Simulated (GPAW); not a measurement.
# SnS (puckered monolayer (GeS type)): G0W0 on several meshes in GPAW

How does the mesh move the gap of SnS (puckered monolayer (GeS type))?

Program: GPAW 26.7.0. Level of theory: LDA and many-body steps on it, plane waves. Results are calculated unless marked as measured.

## 1. Set-up

The cell holds 4 atoms: 2 Sn and 2 S. Its edges and angles: a = 4.024 Å, b = 3.978 Å, c = 13.400 Å, α = 90.0°, β = 90.0°, γ = 90.0°. Vacuum lies along c.

Coordinates:

```xyz
4
Lattice="4.0237 0.0000 0.0000 0.0000 3.9775 0.0000 0.0000 0.0000 13.4000" Properties=species:S:1:pos:R:3
Sn    0.2757    0.0000    8.1564
S     2.1384    1.9888    7.7783
Sn    2.2876    1.9888    5.2436
S     0.1266    0.0000    5.6217
```

The structure was relaxed with LDA. The runs that relaxed it are not among those shown.

## 2. Empty states on the mesh, 6×6×1 mesh, 358 bands

This step: GPAW 26.7.0; DFT, LDA, plane waves, PAW.

The sums over transitions need many empty states on a uniform mesh; this step solves for them.

The input, run.py:

```python
import json
import numpy as np
from gpaw.mpi import world
from gpaw import GPAW

calc = GPAW('gs.gpw').fixed_density(kpts={'size': (6, 6, 1), 'gamma': True},
    parallel={'domain': 1, 'band': 1},
    txt='nscf.txt')
calc.diagonalize_full_hamiltonian(nbands=358)
calc.write('full.gpw', mode='all')
res = {}
kpts = calc.get_ibz_k_points()
res['kpts'] = kpts
res['eigenvalues'] = [calc.get_eigenvalues(kpt=k) for k in range(len(kpts))]
res['n_electrons'] = calc.get_number_of_electrons()

if world.rank == 0:
    with open('result.json', 'w') as f:
        json.dump(res, f, default=lambda x: x.tolist())
```

Command:

```console
$ mpirun -n 4 gpaw python run.py
```

Numbers of over 12 decimals in the logs are rounded to 6 here.

Log:

```text
Diagonalizing LCAO Hamiltonian
Converting LCAO to pw mode
convergence criteria:
- Maximum integral of absolute [eigenst]ate change: 4e-08 eV^2 / valence electron
maximum number of iterations: 100

SCF iterations
|iter     |     time |      energy | eigst |  dens |
|iter:   1|  |             | +0.64 |       |
|iter:   2|  |             | -0.39 |       |
|iter:   3|  |             | -1.00 |       |
[...]
|iter:  10|  |             | -6.31 |       |
|iter:  11|  |             | -6.95 |       |
|iter:  12|  |             | -7.53c|       |
SCF steps: 12
  __  _  _
 | _ |_)|_||  |
 |__||  | ||/\| - 26.7.0

Input parameters:
  mode=PW(ecut=450.000000),
  convergence={'density': 1e-06, 'bands': -3},
  gpts=array([20, 20, 70]),
  kpts=MonkhorstPack(size=(6, 6, 1), gamma=True),
  maxiter=100,
  nbands=28,
  occupations=Occupations(name='fermi-dirac', width=0.001, fixmagmom=False),
  parallel={'domain': 1, 'band': 1},
  xc=XC(name='LDA')
Matrix size: 4638x4638
# Writing to full.gpw (mode='all')
  [... matrices ...]

timing:  # [seconds]
  Total: 396.007  # ━━━━━━━━━━━━━━━━━━━━━━━━━━━━━━━━━━━━━━━━━━━━━━━━━━━━━━━━━
```

Wall time 6.8 min (4 MPI ranks of Arm Neoverse V1, shared host); peak memory 8 GiB; 27 min of CPU time.

Numbers from this step:

```yaml
gap: 1.228 eV
k_of_the_valence_top: 0, 0, 0
k_of_the_conduction_bottom: 0, 0, 0
least_direct_gap: 1.228 eV
k_points_computed: 16
lowest_point_of_the_top_converged_band_above_the_valence_top: 75.2807 eV
```

On this mesh the gap is 1.228 eV.

## 3. 6×6×1

Now the one-shot GW correction: screening in the RPA, then the self-energy of the levels asked for.

This step: G0W0 on LDA, plane waves, PAW.

The input, run.py:

```python
import json
import numpy as np
from gpaw.mpi import world
from gpaw.response.g0w0 import G0W0

gw = G0W0('full.gpw',
    filename='gw',
    kpts=[0],
    bands=(18, 22),
    ecut=48,
    nbands=161,
    truncation='2D',
    integrate_gamma='sphere',
    q0_correction=True,
    frequencies={'type': 'nonlinear', 'domega0': 0.15, 'omega2': 15.0},
    eta=0.1,
    nblocksmax=True)
gw.calculate()
res = {mode: {k: v for k, v in r.items() if k != 'sigma_eskwn'}
       for mode, r in gw.all_results.items()}

if world.rank == 0:
    with open('result.json', 'w') as f:
        json.dump(res, f, default=lambda x: x.tolist())
```

Command:

```console
$ mpirun -n 4 gpaw python run.py
```

Log:

```text
Using integrator: PointIntegrator
NonLinearFrequencyDescriptor(from 0.000 to 64.950 eV, 156 points)
Nonperiodic BCs:  [False False  True]
Using integrator: PointIntegrator
NonLinearFrequencyDescriptor(from 0.000 to 64.950 eV, 156 points)
Nonperiodic BCs:  [False False  True]
Applying analytical 2D correction to W:
    Evaluating Gamma point contribution to W on a 19x19x1 grid
  ___  _ _ _
 |   || | | |
 | | || | | |
 |__ ||_____|
 |___|

BZ k-points: Symmetries present (total): 2

  [... matrices ...]
36 k-points: 6 x 6 x 1 Monkhorst-Pack grid + [1/12,1/12,0.000000]
16 k-points in the irreducible part of the Brillouin zone
       k-points in crystal coordinates                weights
   0:     0.00000000    0.00000000    0.00000000          1/36
   1:     0.00000000    0.16666667    0.00000000          2/36
   2:     0.00000000    0.33333333    0.00000000          2/36
   3:     0.00000000    0.50000000    0.00000000          1/36
   4:     0.16666667    0.00000000    0.00000000          2/36
   5:     0.16666667    0.16666667    0.00000000          4/36
   6:     0.16666667    0.33333333    0.00000000          4/36
   7:     0.16666667    0.50000000    0.00000000          2/36
   8:     0.33333333    0.00000000    0.00000000          2/36
   9:     0.33333333    0.16666667    0.00000000          4/36
          ...
  15:     0.50000000    0.50000000    0.00000000          1/36

Distributing spins, k-points and bands (1 x 1 x 4) over 1 process
Number of blocks: 4

Quasi particle states:
k-points (IBZ indices): [0]
Band range: (18, 22)
  [... matrices ...]
Computational parameters:
Plane wave cut-off: 48 eV
Number of bands: 161
Coulomb cutoff: 2D
Broadening: 0.1 eV

fxc modes: GW
Kernel: RPA
Using full-frequency real axis integration
Summing all q:

Calculating screened Coulomb potential
2D Coulomb truncation
NonLinearFrequencyDescriptor(from 0.000 to 64.950 eV, 156 points)
Removing empty qpoint cache files...

Calculating chi0 body with:
    Ground state adapter containing:
    Number of spins: 1
    Number of kpoints: 36
    Number of irreducible kpoints: 16
    Number of completely occupied states: 20
    Number of partially occupied states: 20
    Occupied states memory: 8.544921875 M / cpu

    Linear response parametrization:
    q_c: [1.3877787807814457e-17, 1.3877787807814457e-17, 0.0]
    Number of frequency points: 156
    Planewave cutoff: 48.0
    Number of bands: 161
    Number of planewaves: 155
    Broadening (eta): 0.1
    comm.size: 4
    kncomm.size: 1
    blockcomm.size: 4

    Memory estimate of potentially large arrays:
        chi0_wGG: 14.297104 M / cpu
Integrating chi0 body.

Symmetries of q_c:
    Direct symmetries (Uq -> q): 2
    Indirect symmetries (TUq -> q): 2
In total 4 allowed symmetries.

  [... matrices ...]
16 groups of equivalent kpoints. 55.555556% reduction.

Integral kind: spectral function
Integrating chi0 head and wings.

Symmetries of q_c:
    Direct symmetries (Uq -> q): 2
    Indirect symmetries (TUq -> q): 2
In total 4 allowed symmetries.

  [... matrices ...]
16 groups of equivalent kpoints. 55.555556% reduction.

Integral kind: spectral function wings

Calculating chi0 body with:
    Ground state adapter containing:
    Number of spins: 1
    Number of kpoints: 36
    Number of irreducible kpoints: 16
    Number of completely occupied states: 20
    Number of partially occupied states: 20
[... the further q-points ...]

Results:
f:      Occupation numbers
eps:     KS-eigenvalues [eV]
vxc:     KS vxc [eV]
exx:     Exact exchange [eV]
sigma:   Self-energies [eV]
dsigma:  Self-energy derivatives
Z:       Renormalization factors
qp:      QP-energies [eV]

k-point 0 (0): (0.000, 0.000, 0.000)                GW
band       f     eps     vxc     exx   sigma  dsigma       Z      qp
                                                                   GW
  18   1.000  -2.031 -14.799 -17.404   2.462  -0.433   0.698  -2.131
  19   1.000  -0.074 -15.468 -17.142   1.631  -0.376   0.727  -0.105
  20   0.000   1.155  -9.543  -5.788  -2.726  -0.321   0.757   1.934
  21   0.000   3.475 -10.316  -5.781  -3.545  -0.333   0.750   4.218
```

Elapsed: 2.5 min, on 4 MPI ranks; peak memory 1.9 GiB; 10 min of CPU time.

Numbers from this step:

* G0W0 gap on the points computed: 2.039 eV
* least direct G0W0 gap on the computed points: 2.039 eV
* Z at the valence top: 0.7267
* Z at the conduction bottom: 0.7571
* starting gap on the mesh: 1.228 eV
* k of the valence top: 0, 0, 0
* k of the conduction bottom: 0, 0, 0

The gap on the mesh goes from 1.23 eV to 2.04 eV, a correction of +0.81 eV.

## 4. Empty states on the mesh, 4×4×1 mesh, 171 bands

This step: DFT, LDA, plane waves, PAW.

The input, run.py:

```python
import json
import numpy as np
from gpaw.mpi import world
from gpaw import GPAW

calc = GPAW('gs.gpw').fixed_density(kpts={'size': (4, 4, 1), 'gamma': True},
    nbands=199,
    convergence={'bands': 171},
    txt='nscf.txt')
calc.write('full.gpw', mode='all')
res = {}
kpts = calc.get_ibz_k_points()
res['kpts'] = kpts
res['eigenvalues'] = [calc.get_eigenvalues(kpt=k) for k in range(len(kpts))]
res['n_electrons'] = calc.get_number_of_electrons()

if world.rank == 0:
    with open('result.json', 'w') as f:
        json.dump(res, f, default=lambda x: x.tolist())
```

Command:

```console
$ mpirun -n 4 gpaw python run.py
```

Log:

```text
Diagonalizing LCAO Hamiltonian
Converting LCAO to pw mode
convergence criteria:
- Maximum integral of absolute [eigenst]ate change: 4e-08 eV^2 / valence electron
maximum number of iterations: 100

SCF iterations
|iter     |     time |      energy | eigst |  dens |
|iter:   1|  |             | +4.03 |       |
|iter:   2|  |             | +2.82 |       |
|iter:   3|  |             | +1.75 |       |
[...]
|iter:  13|  |             | -6.78 |       |
|iter:  14|  |             | -7.12 |       |
|iter:  15|  |             | -7.62c|       |
SCF steps: 15
  __  _  _
 | _ |_)|_||  |
 |__||  | ||/\| - 26.7.0

Input parameters:
  mode=PW(ecut=450.000000),
  convergence={'bands': 171},
  gpts=array([20, 20, 70]),
  kpts=MonkhorstPack(size=(4, 4, 1), gamma=True),
  maxiter=100,
  nbands=199,
  occupations=Occupations(name='fermi-dirac', width=0.001, fixmagmom=False),
  parallel={},
  xc=XC(name='LDA')
# Writing to full.gpw (mode='all')
  [... matrices ...]

timing:  # [seconds]
  Total: 0.100  # ━━━━━━━━━━━━━━━━━━━━━━━━━━━━━━━━━━━━━━━━━━━━━━━━━━━━━━━━━━━
```

Wall time 82 s (4 MPI ranks); peak memory 0.94 GiB.

Numbers from this step:

| Quantity | Value |
| --- | --- |
| gap | 1.228 eV |
| k of the valence top | 0, 0, 0 |
| k of the conduction bottom | 0, 0, 0 |
| least direct gap | 1.228 eV |
| k points computed | 9 |
| lowest point of the top converged band, above the valence top | 43.82 eV |

On this mesh the gap is 1.228 eV.

## 5. 4×4×1

This step: G0W0 on LDA, plane waves, PAW.

The input, run.py:

```python
import json
import numpy as np
from gpaw.mpi import world
from gpaw.response.g0w0 import G0W0

gw = G0W0('full.gpw',
    filename='gw',
    kpts=[0],
    bands=(18, 22),
    ecut=48,
    nbands=161,
    truncation='2D',
    integrate_gamma='sphere',
    q0_correction=True,
    frequencies={'type': 'nonlinear', 'domega0': 0.15, 'omega2': 15.0},
    eta=0.1,
    nblocksmax=True)
gw.calculate()
res = {mode: {k: v for k, v in r.items() if k != 'sigma_eskwn'}
       for mode, r in gw.all_results.items()}

if world.rank == 0:
    with open('result.json', 'w') as f:
        json.dump(res, f, default=lambda x: x.tolist())
```

Command:

```console
$ mpirun -n 4 gpaw python run.py
```

Log:

```text
Using integrator: PointIntegrator
NonLinearFrequencyDescriptor(from 0.000 to 63.793 eV, 155 points)
Nonperiodic BCs:  [False False  True]
Using integrator: PointIntegrator
NonLinearFrequencyDescriptor(from 0.000 to 63.793 eV, 155 points)
Nonperiodic BCs:  [False False  True]
Applying analytical 2D correction to W:
    Evaluating Gamma point contribution to W on a 27x27x1 grid
  ___  _ _ _
 |   || | | |
 | | || | | |
 |__ ||_____|
 |___|

BZ k-points: Symmetries present (total): 2

  [... matrices ...]
16 k-points: 4 x 4 x 1 Monkhorst-Pack grid + [1/8,1/8,0.000000]
9 k-points in the irreducible part of the Brillouin zone
       k-points in crystal coordinates                weights
   0:     0.00000000    0.00000000    0.00000000          1/16
   1:     0.00000000    0.25000000    0.00000000          2/16
   2:     0.00000000    0.50000000    0.00000000          1/16
[...]
7:     0.50000000    0.25000000    0.00000000          2/16
   8:     0.50000000    0.50000000    0.00000000          1/16

Distributing spins, k-points and bands (1 x 1 x 4) over 1 process
Number of blocks: 4

Quasi particle states:
k-points (IBZ indices): [0]
Band range: (18, 22)
  [... matrices ...]
Computational parameters:
Plane wave cut-off: 48 eV
Number of bands: 161
Coulomb cutoff: 2D
Broadening: 0.1 eV

fxc modes: GW
Kernel: RPA
Using full-frequency real axis integration
Summing all q:

Calculating screened Coulomb potential
2D Coulomb truncation
NonLinearFrequencyDescriptor(from 0.000 to 63.793 eV, 155 points)
Removing empty qpoint cache files...

Calculating chi0 body with:
    Ground state adapter containing:
    Number of spins: 1
    Number of kpoints: 16
    Number of irreducible kpoints: 9
    Number of completely occupied states: 20
    Number of partially occupied states: 20
    Occupied states memory: 8.544921875 M / cpu

    Linear response parametrization:
    q_c: [0.0, 0.0, 0.0]
    Number of frequency points: 155
    Planewave cutoff: 48.0
    Number of bands: 161
    Number of planewaves: 155
    Broadening (eta): 0.1
    comm.size: 4
    kncomm.size: 1
    blockcomm.size: 4

    Memory estimate of potentially large arrays:
        chi0_wGG: 14.205456 M / cpu
Integrating chi0 body.

Symmetries of q_c:
    Direct symmetries (Uq -> q): 2
    Indirect symmetries (TUq -> q): 2
In total 4 allowed symmetries.

  [... matrices ...]
9 groups of equivalent kpoints. 43.75% reduction.

Integral kind: spectral function
Integrating chi0 head and wings.

Symmetries of q_c:
    Direct symmetries (Uq -> q): 2
    Indirect symmetries (TUq -> q): 2
In total 4 allowed symmetries.

  [... matrices ...]
9 groups of equivalent kpoints. 43.75% reduction.

Integral kind: spectral function wings

Calculating chi0 body with:
    Ground state adapter containing:
    Number of spins: 1
    Number of kpoints: 16
    Number of irreducible kpoints: 9
    Number of completely occupied states: 20
    Number of partially occupied states: 20
    Occupied states memory: 8.544921875 M / cpu

    Linear response parametrization:
[... the further q-points ...]

Results:
f:      Occupation numbers
eps:     KS-eigenvalues [eV]
vxc:     KS vxc [eV]
exx:     Exact exchange [eV]
sigma:   Self-energies [eV]
dsigma:  Self-energy derivatives
Z:       Renormalization factors
qp:      QP-energies [eV]

k-point 0 (0): (0.000, 0.000, 0.000)                GW
band       f     eps     vxc     exx   sigma  dsigma       Z      qp
                                                                   GW
  18   1.000  -2.031 -14.799 -17.401   2.420  -0.431   0.699  -2.159
  19   1.000  -0.074 -15.468 -17.132   1.578  -0.373   0.728  -0.136
  20   0.000   1.155  -9.543  -5.787  -2.698  -0.315   0.760   1.960
  21   0.000   3.475 -10.316  -5.798  -3.514  -0.337   0.748   4.226
```

The job ended after 50 s (4 MPI ranks; peak memory 1.5 GiB).

This step gave:

```
G0W0 gap on the points computed              : 2.096 eV
least direct G0W0 gap on the computed points : 2.096 eV
Z at the valence top                         : 0.7283
Z at the conduction bottom                   : 0.7605
starting gap on the mesh                     : 1.228 eV
k of the valence top                         : 0, 0, 0
k of the conduction bottom                   : 0, 0, 0
```

Against G0W0 in GPAW (6×6×1 mesh, 161 bands, screening to 48 eV, full frequency, Hilbert transform), the gap moves by +0.057 eV.

## 6. Side by side

Times are wall times on 4 MPI ranks of Arm Neoverse V1, shared host, good to a factor of about two.

```tsv
run	mesh	bands	screening cutoff (eV)	DFT gap (eV)	gap on the mesh (eV)	direct (eV)	time
6×6×1	6×6×1	161	48	1.228	2.039	2.039	2.5 min
4×4×1	4×4×1	161	48	1.228	2.096	2.096	50 s
```

## 7. Outcome

```yaml
6x6x1: 2.039 eV
4x4x1: 2.096 eV
known_limits: not at the basis limit; no spin-orbit coupling
```

**Reading.** 4×4×1: +0.057 eV against 6×6×1. Bands and cutoff are finite, so the gap is not at the basis limit. The miss can reach some tenths of an eV and take either sign; the mesh is an error of its own. These stock PAW sets were not made for GW. In the G0W0 runs levels were corrected at 1 k point alone, so a gap called «on the mesh» is the least over those, and an edge elsewhere would be missed. A denser mesh or path gives a starting gap of 1.17 eV: the GW mesh misses a band edge, so its gaps are not the fundamental one. The many-body steps are scalar-relativistic: spin-orbit coupling is not in them.

[Paths, hosts, dates, memory and timing lines, banners, echoed tables and standing remarks are left out of the program output.]

[Logs are printed without paths, hosts, clocks, repeated set-up lines and the standing remarks that a program may print on its own settings, such as how far it seeks lower states.]

[Runs of the session that timed out or met a known fault of the program may be left out.]

[Hosts, paths, dates, database ids (printed as entryN), source tags and the programs' standing remarks are cut or masked in the printed files.]
